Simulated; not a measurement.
# Simulated STM of Au(111)-(√3×√3)R30°-Ag surface alloy

Wanted: filled- and empty-state images of Au(111)-(√3×√3)R30°-Ag surface alloy.

Program: an electronic-structure code. Level of theory: plane-wave DFT, PBEsol, built-in PAW, in the first sound run; inputs show where later runs differ. Results are calculated unless marked as measured.

### 1. The structure

The cell holds 12 atoms: 11 Au and 1 Ag. Cell: a = 4.997 Å, b = 4.997 Å, c = 24.511 Å, α = 90.0°, β = 90.0°, γ = 60.0°. Vacuum lies along c.

### 2. Relaxation

The structure is relaxed first, because levels and dipoles at a surface follow the positions of the outer atoms.

Input file input.yaml:

```yaml
crystal:
  lattice:
    - [4.9969590753, 0.0, 0.0]
    - [2.4984795376, 4.3274935009, 0.0]
    - [0.0, 0.0, 24.5107672949]
  atoms:
    - { symbol: Au, position: [0.0, 0.0, 0.3467863693] }
    - { symbol: Au, position: [0.33333333, 0.33333333, 0.3467863693] }
    - { symbol: Au, position: [0.66666667, 0.66666667, 0.3467863693] }
    - { symbol: Au, position: [0.0, 0.66666667, 0.4428906271] }
    - { symbol: Au, position: [0.33333333, 0.0, 0.4428906271] }
    - { symbol: Au, position: [0.66666667, 0.33333333, 0.4428906271] }
    - { symbol: Au, position: [0.0, 0.33333333, 0.5389948849] }
    - { symbol: Au, position: [0.33333333, 0.66666667, 0.5389948849] }
    - { symbol: Au, position: [0.66666667, 0.0, 0.5389948849] }
    - { symbol: Au, position: [0.0, 0.0, 0.6350991427] }
    - { symbol: Au, position: [0.33333333, 0.33333333, 0.6350991427] }
    - { symbol: Ag, position: [0.66666667, 0.66666667, 0.6532136307] }
kpoints:
  mp_grid: { grid: [7, 7, 1] }
hamiltonian:
  xc: pbesol
scf:
  occupations: { method: fermi_dirac, width: 0.1 }
  convergence: { dr2_threshold: 1.0e-08 }
efield:
  axis: 3
  dipole_correction: true
  ramp_position: 0.97
  ramp_width: 0.06
relax:
  f_tol: 0.015
  max_steps: 90
  constraints: [{ sites: [0, 1, 2, 3, 4, 5] }]
output:
  write_potential: true
  write_density: true
  volumetric_format: npy
```

On the command line:

```bash
$ dft run input.yaml --threads 4 --pin off --max-ram 6144MiB --backend cpu --events-out ev --progress --plain --runs-dir out
```

Numbers of over 12 decimals in the logs are rounded to 6 here.

The program printed:

```text
Engine: dft, x86_64-unknown-linux-gnu
Pseudopotentials: kind: paw
Pseudopotential: Au, paw, valence charge 19, recommended cutoff 420 eV (normal), Au.paw
Pseudopotential: Ag, paw, valence charge 19, recommended cutoff 420 eV (normal), Ag.paw
Functional definition: PBEsol
  exchange = pbesol_x
  correlation = pbesol_c
Crystal: 12 atoms, lattice volume = 530.028 Å³
Basis set: ecut = 420 eV, 10431 PW (Γ), exchange–correlation on 72×72×360 points (8 copies of the dense FFT grid, shifted against one another)
Bands: 137, of which v1, the nominal top of the filled ones, is band 114 counted from 1 (113 counted from 0)
Symmetry: 6 space group operations
Space group: P31m (ITA 157), of the structure as read, at distance tolerance 8.1e-5 Å
k-points: 8 of 49 (time reversal used)
Non-local potential: Au, projectors of the file, l = 0: 3, l = 1: 2, l = 2: 2, l = 3: 1
Non-local potential: Ag, projectors of the file, l = 0: 3, l = 1: 2, l = 2: 2, l = 3: 1
PAW form: soft (Blöchl's): semilocal exchange-correlation on the pseudo side does not see the compensation charge
PAW frozen core: Au, regenerated for the run's functional, and the local potential with it (the file was generated under x = pbe(κ = 0.804, μ = 0.219515), c = pbe(β = 0.066725))
PAW frozen core: Ag, regenerated for the run's functional, and the local potential with it (the file was generated under x = pbe(κ = 0.804, μ = 0.219515), c = pbe(β = 0.066725))
PAW one-centre angular grid: Au, 590 points (default); XC on 64 Gauss nodes
PAW one-centre angular grid: Ag, 590 points (default); XC on 64 Gauss nodes
Initial density: superposition of atomic densities (neutral atoms: chi_scale 0, normalization atom), corrected by the library's trained network
Initial wavefunctions: pseudopotential atomic-orbital guess
Functional: x = pbesol(κ = 0.804, μ = 0.123457), c = pbesol(β = 0.046)
SCF iter   1: F=—  HF=-150597.654344 eV  |F-HF|=—  |Δ(HF+E_count)|=         —  Δρ=4.81e-3  dr2=5.50e-1  ethr=1.77e-3  p=0.027 e·Å  D=9.07e-3 V/Å  ΔV_dip=-0.22 eV  dr2_dipole=2.57e-2  V_vac-E_F(+/−)=4.68/4.90 eV  ⟨swp⟩=7.2  Hψ=4507  notcnv=0  defer=38
efield: sawtooth ramp at fractional position 0.9700 (set: `efield.ramp_position`, or a place that a band, a saddle search or an elastic batch's reference lends), width 0.0600; the density the first Hamiltonian is built on has a dipole p = 0.027 e·Å; the dipole correction subtracts the counter field D = 9.07e-3 V/Å, which shifts the + side's vacuum level by -0.22 eV against the − side's; the planar-averaged density in the ramp window peaks in size at 6.7e-6 e/Å³
preconditioner: auto → LDOS  [metal: Δε(μ)=0.142 eV  Ē_g=8.847 eV  σ=0.100 eV  W_gap=0.32  n_scr=108 (ndim 8)  ℏωp=18.5 eV  f_vac=0.565  D(μ)=3.39/eV (n_scr^D=8)  β→1.0]
SCF iter   2: F=—  HF=-150597.669105 eV  |F-HF|=—  |Δ(HF+E_count)|=   1.48e-2  Δρ=5.39e-3  dr2=2.28e-1  ethr=2.41e-4  p=0.041 e·Å  D=1.40e-2 V/Å  ΔV_dip=-0.34 eV  dr2_dipole=3.93e-3  V_vac-E_F(+/−)=5.12/5.47 eV  ⟨swp⟩=2.1  Hψ=1939  notcnv=0  defer=96
SCF iter   3: F=—  HF=-150597.620393 eV  |F-HF|=—  |Δ(HF+E_count)|=   4.87e-2  Δρ=5.40e-4  dr2=1.19e-3  ethr=9.99e-5  p=0.034 e·Å  D=1.18e-2 V/Å  ΔV_dip=-0.29 eV  dr2_dipole=3.76e-7  V_vac-E_F(+/−)=5.02/5.31 eV  ⟨swp⟩=2.0  Hψ=1639  notcnv=0  defer=96
SCF iter   4: F=—  HF=-150597.619981 eV  |F-HF|=—  |Δ(HF+E_count)|=   4.12e-4  Δρ=2.78e-4  dr2=4.29e-4  ethr=5.20e-7  p=0.034 e·Å  D=1.15e-2 V/Å  ΔV_dip=-0.28 eV  dr2_dipole=9.60e-8  V_vac-E_F(+/−)=5.04/5.32 eV  ⟨swp⟩=3.0  Hψ=2417  notcnv=0  defer=96
SCF iter   5: F=—  HF=-150597.619948 eV  |F-HF|=—  |Δ(HF+E_count)|=   3.33e-5  Δρ=7.82e-5  dr2=3.31e-5  ethr=1.88e-7  p=0.033 e·Å  D=1.14e-2 V/Å  ΔV_dip=-0.28 eV  dr2_dipole=2.05e-10  V_vac-E_F(+/−)=5.04/5.32 eV  ⟨swp⟩=2.1  Hψ=1816  notcnv=0  defer=96
SCF iter   6: F=—  HF=-150597.619960 eV  |F-HF|=—  |Δ(HF+E_count)|=   1.24e-5  Δρ=2.44e-5  dr2=2.77e-6  ethr=1.45e-8  p=0.033 e·Å  D=1.14e-2 V/Å  ΔV_dip=-0.28 eV  dr2_dipole=8.22e-10  V_vac-E_F(+/−)=5.04/5.32 eV  ⟨swp⟩=2.0  Hψ=1507  notcnv=0  defer=96
SCF iter   7: F=—  HF=-150597.619686 eV  |F-HF|=—  |Δ(HF+E_count)|=   2.74e-4  Δρ=4.64e-6  dr2=1.06e-7  ethr=1.21e-9  p=0.033 e·Å  D=1.14e-2 V/Å  ΔV_dip=-0.28 eV  dr2_dipole=4.28e-10  V_vac-E_F(+/−)=5.05/5.32 eV  ⟨swp⟩=2.0  Hψ=1927  notcnv=0  defer=87
SCF iter   8: F=—  HF=-150597.619686 eV  |F-HF|=—  |Δ(HF+E_count)|=   1.35e-7  Δρ=1.76e-6  dr2=3.96e-8  ethr=4.39e-12  p=0.033 e·Å  D=1.14e-2 V/Å  ΔV_dip=-0.28 eV  dr2_dipole=4.35e-10  V_vac-E_F(+/−)=5.05/5.32 eV  ⟨swp⟩=11.1  Hψ=8055  notcnv=0
SCF iter   9: F=-150597.619686 eV  HF=-150597.619686 eV  |F-HF|=1.06e-8  |Δ(HF+E_count)|=   1.16e-9  Δρ=4.82e-7  dr2=1.43e-9  ethr=4.39e-12  p=0.033 e·Å  D=1.14e-2 V/Å  ΔV_dip=-0.28 eV  dr2_dipole=9.62e-11  V_vac-E_F(+/−)=5.05/5.32 eV  ⟨swp⟩=8.0  Hψ=7644  notcnv=0
SCF 1 converged in 9 iterations: F = -150597.619686 eV  dr2 = 1.43e-9
  greatest PAW one-centre occupation: 1.001 electrons in one spin orbital (limit 2), on the Au atom at site 8 (counted from 0), in its partial waves of l = 0
relax step   1: F+E_penalty+E_count = -150597.61968594 eV  Δ(F+E_penalty+E_count) = +0.000e0 eV  max|allowed force component| = 6.843e-1 eV/Å  Δτ_max = 0.0000 Å  (9 SCF iters, accepted)
Initial density: handed on by an earlier stage of this run
Initial wavefunctions: those handed on with the density
iter 1 solved again at ethr=5.52e-5 eV; its pass at ethr=3.10e-3 eV (dr2=1.26e-1 eV) is discarded
SCF iter   1: F=—  HF=-150597.756795 eV  |F-HF|=—  |Δ(HF+E_count)|=         —  Δρ=3.12e-3  dr2=6.95e-2  ethr=5.52e-5  p=0.033 e·Å  D=1.14e-2 V/Å  ΔV_dip=-0.28 eV  dr2_dipole=6.24e-3  V_vac-E_F(+/−)=5.04/5.32 eV  ⟨swp⟩=2.0  Hψ=4118  notcnv=0  defer=99
efield: sawtooth ramp at fractional position 0.9700 (set: `efield.ramp_position`, or a place that a band, a saddle search or an elastic batch's reference lends), width 0.0600; the density the first Hamiltonian is built on has a dipole p = 0.033 e·Å; the dipole correction subtracts the counter field D = 1.14e-2 V/Å, which shifts the + side's vacuum level by -0.28 eV against the − side's; the planar-averaged density in the ramp window peaks in size at 5.9e-6 e/Å³
preconditioner: auto → LDOS  [metal: Δε(μ)=0.154 eV  Ē_g=9.016 eV  σ=0.100 eV  W_gap=0.37  n_scr=108 (ndim 8)  ℏωp=18.5 eV  f_vac=0.569  D(μ)=3.71/eV (n_scr^D=8)  β→1.0]
SCF iter   2: F=—  HF=-150597.759007 eV  |F-HF|=—  |Δ(HF+E_count)|=   2.21e-3  Δρ=3.23e-3  dr2=6.09e-2  ethr=3.05e-5  p=0.022 e·Å  D=7.51e-3 V/Å  ΔV_dip=-0.18 eV  dr2_dipole=6.50e-4  V_vac-E_F(+/−)=5.15/5.33 eV  ⟨swp⟩=2.9  Hψ=1969  notcnv=0  defer=99
[...]
SCF iter   7: F=—  HF=-150597.786213 eV  |F-HF|=—  |Δ(HF+E_count)|=   9.38e-8  Δρ=3.62e-6  dr2=1.09e-7  ethr=1.19e-9  p=0.023 e·Å  D=7.83e-3 V/Å  ΔV_dip=-0.19 eV  dr2_dipole=1.82e-9  V_vac-E_F(+/−)=5.14/5.33 eV  ⟨swp⟩=2.4  Hψ=1733  notcnv=0  defer=105
SCF iter   8: F=—  HF=-150597.786213 eV  |F-HF|=—  |Δ(HF+E_count)|=   3.14e-8  Δρ=1.33e-6  dr2=1.17e-8  ethr=4.80e-11  p=0.023 e·Å  D=7.82e-3 V/Å  ΔV_dip=-0.19 eV  dr2_dipole=5.75e-10  V_vac-E_F(+/−)=5.14/5.33 eV  ⟨swp⟩=2.8  Hψ=2013  notcnv=0  defer=105
SCF iter   9: F=-150597.786213 eV  HF=-150597.786213 eV  |F-HF|=2.68e-9  |Δ(HF+E_count)|=   2.24e-8  Δρ=3.33e-7  dr2=8.93e-10  ethr=4.39e-12  p=0.023 e·Å  D=7.82e-3 V/Å  ΔV_dip=-0.19 eV  dr2_dipole=7.85e-12  V_vac-E_F(+/−)=5.14/5.33 eV  ⟨swp⟩=9.8  Hψ=7002  notcnv=0
SCF 3 converged in 9 iterations: F = -150597.786213 eV  dr2 = 8.93e-10
relax step   3: F+E_penalty+E_count = -150597.78621339 eV  Δ(F+E_penalty+E_count) = -4.477e-2 eV  max|allowed force component| = 8.193e-2 eV/Å  Δτ_max = 0.1957 Å  (9 SCF iters, accepted)
SCF iter   1: F=—  HF=-150597.788264 eV  |F-HF|=—  |Δ(HF+E_count)|=         —  Δρ=3.69e-4  dr2=6.49e-4  ethr=3.47e-6  p=0.023 e·Å  D=7.82e-3 V/Å  ΔV_dip=-0.19 eV  dr2_dipole=4.39e-5  V_vac-E_F(+/−)=5.14/5.33 eV  ⟨swp⟩=3.2  Hψ=2273  notcnv=0  defer=105
efield: sawtooth ramp at fractional position 0.9700 (set: `efield.ramp_position`, or a place that a band, a saddle search or an elastic batch's reference lends), width 0.0600; the density the first Hamiltonian is built on has a dipole p = 0.023 e·Å; the dipole correction subtracts the counter field D = 7.82e-3 V/Å, which shifts the + side's vacuum level by -0.19 eV against the − side's; the planar-averaged density in the ramp window peaks in size at 3.6e-6 e/Å³
preconditioner: auto → LDOS  [metal: Δε(μ)=0.102 eV  Ē_g=9.084 eV  σ=0.100 eV  W_gap=0.25  n_scr=108 (ndim 8)  ℏωp=18.5 eV  f_vac=0.571  D(μ)=3.98/eV (n_scr^D=8)  β→1.0]
SCF iter   2: F=—  HF=-150597.788246 eV  |F-HF|=—  |Δ(HF+E_count)|=   1.77e-5  Δρ=2.41e-4  dr2=6.02e-4  ethr=2.85e-7  p=0.022 e·Å  D=7.48e-3 V/Å  ΔV_dip=-0.18 eV  dr2_dipole=2.83e-5  V_vac-E_F(+/−)=5.15/5.33 eV  ⟨swp⟩=3.0  Hψ=2243  notcnv=0  defer=105
SCF iter   3: F=—  HF=-150597.788108 eV  |F-HF|=—  |Δ(HF+E_count)|=   1.37e-4  Δρ=5.08e-5  dr2=1.60e-5  ethr=2.64e-7  p=0.022 e·Å  D=7.63e-3 V/Å  ΔV_dip=-0.19 eV  dr2_dipole=4.97e-9  V_vac-E_F(+/−)=5.14/5.33 eV  ⟨swp⟩=2.0  Hψ=1545  notcnv=0  defer=105
SCF iter   4: F=—  HF=-150597.787754 eV  |F-HF|=—  |Δ(HF+E_count)|=   3.55e-4  Δρ=1.79e-5  dr2=2.86e-6  ethr=7.01e-9  p=0.022 e·Å  D=7.62e-3 V/Å  ΔV_dip=-0.19 eV  dr2_dipole=1.19e-8  V_vac-E_F(+/−)=5.14/5.33 eV  ⟨swp⟩=3.0  Hψ=2222  notcnv=0  defer=105
SCF iter   5: F=—  HF=-150597.787753 eV  |F-HF|=—  |Δ(HF+E_count)|=   4.92e-7  Δρ=5.05e-6  dr2=1.93e-7  ethr=1.25e-9  p=0.022 e·Å  D=7.61e-3 V/Å  ΔV_dip=-0.19 eV  dr2_dipole=1.83e-10  V_vac-E_F(+/−)=5.15/5.33 eV  ⟨swp⟩=2.1  Hψ=1540  notcnv=0  defer=105
SCF iter   6: F=—  HF=-150597.787753 eV  |F-HF|=—  |Δ(HF+E_count)|=   2.61e-8  Δρ=1.23e-6  dr2=1.34e-8  ethr=8.49e-11  p=0.022 e·Å  D=7.61e-3 V/Å  ΔV_dip=-0.19 eV  dr2_dipole=1.04e-10  V_vac-E_F(+/−)=5.15/5.33 eV  ⟨swp⟩=2.0  Hψ=1677  notcnv=0  defer=105
SCF iter   7: F=-150597.787753 eV  HF=-150597.787753 eV  |F-HF|=2.62e-9  |Δ(HF+E_count)|=   2.02e-8  Δρ=2.83e-7  dr2=5.13e-10  ethr=4.39e-12  p=0.022 e·Å  D=7.61e-3 V/Å  ΔV_dip=-0.19 eV  dr2_dipole=8.96e-12  V_vac-E_F(+/−)=5.15/5.33 eV  ⟨swp⟩=10.0  Hψ=7517  notcnv=0
SCF 4 converged in 7 iterations: F = -150597.787753 eV  dr2 = 5.13e-10
  greatest PAW one-centre occupation: 1.001 electrons in one spin orbital (limit 2), on the Au atom at site 6 (counted from 0), in its partial waves of l = 0
relax step   4: F+E_penalty+E_count = -150597.78775324 eV  Δ(F+E_penalty+E_count) = -1.540e-3 eV  max|allowed force component| = 4.344e-3 eV/Å  Δτ_max = 0.0120 Å  (7 SCF iters, accepted)
NSCF: frozen V_eff on 8 k-points
the band table was solved once a step of the walk had ended and its energy, with any forces and stress, was formed, with the checks that follow a solve (5743 applications of the Hamiltonian). They found nothing against the state; the energy, forces and stress were not computed again (output.eigenvalues in the input reference)
SCF converged after 7 iterations
Free energy (F): -150597.787753 eV
Harris-Foulkes:  -150597.787753 eV  (|F-HF|=2.62e-9)
Internal energy: -150597.659366 eV  (E = F + TS)
E sigma→0 (E₀):  -150597.723559 eV
Entropy (-TS):   -0.128388 eV (-10.699 meV/atom)
Fermi energy:    4.528760 eV
Dipole field:    D = 0.007606 V/Å  (p = 0.022280 e·Å, saw-weighted, corrected)
Work function:   Φ+ = 5.1452 eV   Φ− = 5.3316 eV
Levels:          The Fermi level and band energies are counted from a zero that moves with the ramp; work functions are not
--- Per-component energies (eV) ---
  E_band       = -6056.962920
  E_kinetic    = 7173.842350
  E_local      = -367121.470048  (includes V_loc(G=0)·N_el)
  E_nonlocal   = 938.184268
  E_hartree    = 180306.496745
  E_xc         = -2669.607412
  E_vxc        = -3246.150854  (∫ρ·V_xc dr)
  E_paw        = -109059.400759  (= ΣΔE_a)
  E_vpaw       = -4414.764481  (= ΣTr[D̂ρ^β])
  E_aug_tail   = 0.016065  (compensation charges beyond the density's cutoff)
  E_efield     = 0.000085  (sawtooth field / dipole correction)
  E_vefield    = 0.385367  (∫n·V_field dr)
  E_ewald      = 139830.552333
  E_core_change = 3.727009  (= ΣΔE_core)
  E_smearing   = -0.128388  (= −TS)
  E_closure    = 0.000000  (closes the sum)
  Σ components = -150597.787753   (vs F -150597.787753, Δ=0.00e0)
--- Forces (eV/Å), atoms counted from 1 ---
  atom   1  Au     0.00000000     0.00000000    -0.09916208
  atom   2  Au     0.00000000    -0.00000000    -0.09916208
  atom   3  Au     0.00000000     0.00000000    -0.10559774
  atom   4  Au     0.00707443     0.00000000     0.10342517
  atom   5  Au    -0.00353721     0.00612663     0.10342517
  atom   6  Au    -0.00353721    -0.00612663     0.10342517
  atom   7  Au    -0.00133786     0.00231723     0.00120786
  atom   8  Au     0.00267571     0.00000000     0.00120786
  atom   9  Au    -0.00133786    -0.00231723     0.00120786
  atom  10  Au     0.00000000    -0.00000000    -0.00281769
  atom  11  Au    -0.00000000     0.00000000    -0.00281769
  atom  12  Ag    -0.00000000    -0.00000000    -0.00434376
  max |Σ_I F_I| component: 1.92e-6 eV/Å
--- Band table (eV; the first three rows and the last of 8) ---
  k-point 0: bands = [... 110 lower, 2.5822, 3.3557, 4.6737, 7.3831, 7.3831, 7.4493, 7.4493, 7.5062, ... 19 higher]
  k-point 1: bands = [... 110 lower, 2.7270, 3.7544, 5.2579, 5.7279, 6.5870, 6.7670, 6.7888, 7.6854, ... 19 higher]
  k-point 2: bands = [... 110 lower, 2.8413, 4.1102, 4.4714, 4.6570, 5.7115, 5.9448, 6.1534, 6.4737, ... 19 higher]
  k-point 7: bands = [... 110 lower, 2.6981, 2.7216, 2.8362, 2.9039, 3.5402, 4.3041, 4.4685, 5.6311, ... 19 higher]
--- Relaxed structure (4 steps of the walk, 4 accepted, 0 SCFs on fresh bases) ---
  F+E_penalty+E_count = -150597.78775324 eV   max|allowed force component| = 4.344e-3 eV/Å
  atoms:
    - { symbol: Au, position: [0.0, 0.0, 0.346786] }
    - { symbol: Au, position: [0.333333, 0.333333, 0.346786] }
    - { symbol: Au, position: [0.666667, 0.666667, 0.346786] }
    - { symbol: Au, position: [1.6666666935449825e-9, 0.666667, 0.442891] }
    - { symbol: Au, position: [0.333333, 1.6666666750412655e-9, 0.442891] }
    - { symbol: Au, position: [0.666667, 0.333333, 0.442891] }
    - { symbol: Au, position: [-0.00232407, 0.335657, 0.538771] }
    - { symbol: Au, position: [0.335657, 0.666667, 0.538771] }
    - { symbol: Au, position: [0.666667, -0.00232407, 0.538771] }
    - { symbol: Au, position: [-1.0540661900719634e-19, 1.0540661900719662e-19, 0.634518] }
    - { symbol: Au, position: [0.333333, 0.333333, 0.634518] }
    - { symbol: Ag, position: [0.666667, 0.666667, 0.636879] }
```

Run time: 57 s. Hardware: 4 threads of Intel Xeon Platinum 8375C at 2.90GHz (Ice Lake), shared host; peak memory 1.8 GiB.

The steps of the relaxation:

```tsv
step	energy less that of the first step (eV)	largest force component (eV/Å)
1	0.0000	0.6843
2	-0.1218	0.3976
3	-0.1665	0.0819
4	-0.1681	0.0043
```

Forces are held to the 6 operations that the run works with; a distortion that breaks them can't arise in this run.

The atoms that moved most (Å):

```tsv
atom	dx	dy	dz	length
Ag12	0.000	0.000	-0.400	0.400
Au11	0.000	0.000	-0.014	0.014
Au10	0.000	0.000	-0.014	0.014
Au8	0.012	0.000	-0.005	0.013
Au7	-0.006	0.010	-0.005	0.013
Au9	-0.006	-0.010	-0.005	0.013
```

Final coordinates:

```cif
data_structure
_symmetry_space_group_name_H-M 'P 1'
_symmetry_Int_Tables_number 1
_cell_length_a 4.9970
_cell_length_b 4.9970
_cell_length_c 24.5108
_cell_angle_alpha 90.000
_cell_angle_beta 90.000
_cell_angle_gamma 60.000
_cell_volume 530.03
loop_
_atom_site_label
_atom_site_type_symbol
_atom_site_fract_x
_atom_site_fract_y
_atom_site_fract_z
_atom_site_occupancy
Au1 Au 0.00000 0.00000 0.34679 1
Au2 Au 0.33333 0.33333 0.34679 1
Au3 Au 0.66667 0.66667 0.34679 1
Au4 Au 0.00000 0.66667 0.44289 1
Au5 Au 0.33333 0.00000 0.44289 1
Au6 Au 0.66667 0.33333 0.44289 1
Au7 Au 0.99768 0.33566 0.53877 1
Au8 Au 0.33566 0.66667 0.53877 1
Au9 Au 0.66667 0.99768 0.53877 1
Au10 Au 0.00000 0.00000 0.63452 1
Au11 Au 0.33333 0.33333 0.63452 1
Ag12 Ag 0.66667 0.66667 0.63688 1
```

This step gave:

```yaml
energy_at_zero_smearing: -150597.7236 eV
work_function_upper_face: 5.145 eV
work_function_lower_face: 5.332 eV
dipole_along_the_normal: 0.02228 e·Å
step_between_the_vacuum_levels: -0.1864 eV
```

The relaxation took 4 steps and lowered the energy by 0.17 eV; the largest force on the free atoms ends at 0.0043 eV/Å.

The work function of the upper face is 5.15 eV.

[end of part 1 of 3]

[Logs are printed without paths, hosts, clocks, repeated set-up lines and the standing remarks that a program may print on its own settings, such as how far it seeks lower states.]

[Hosts, paths, dates, database ids (printed as entryN), source tags and the programs' standing remarks are cut or masked in the printed files.]
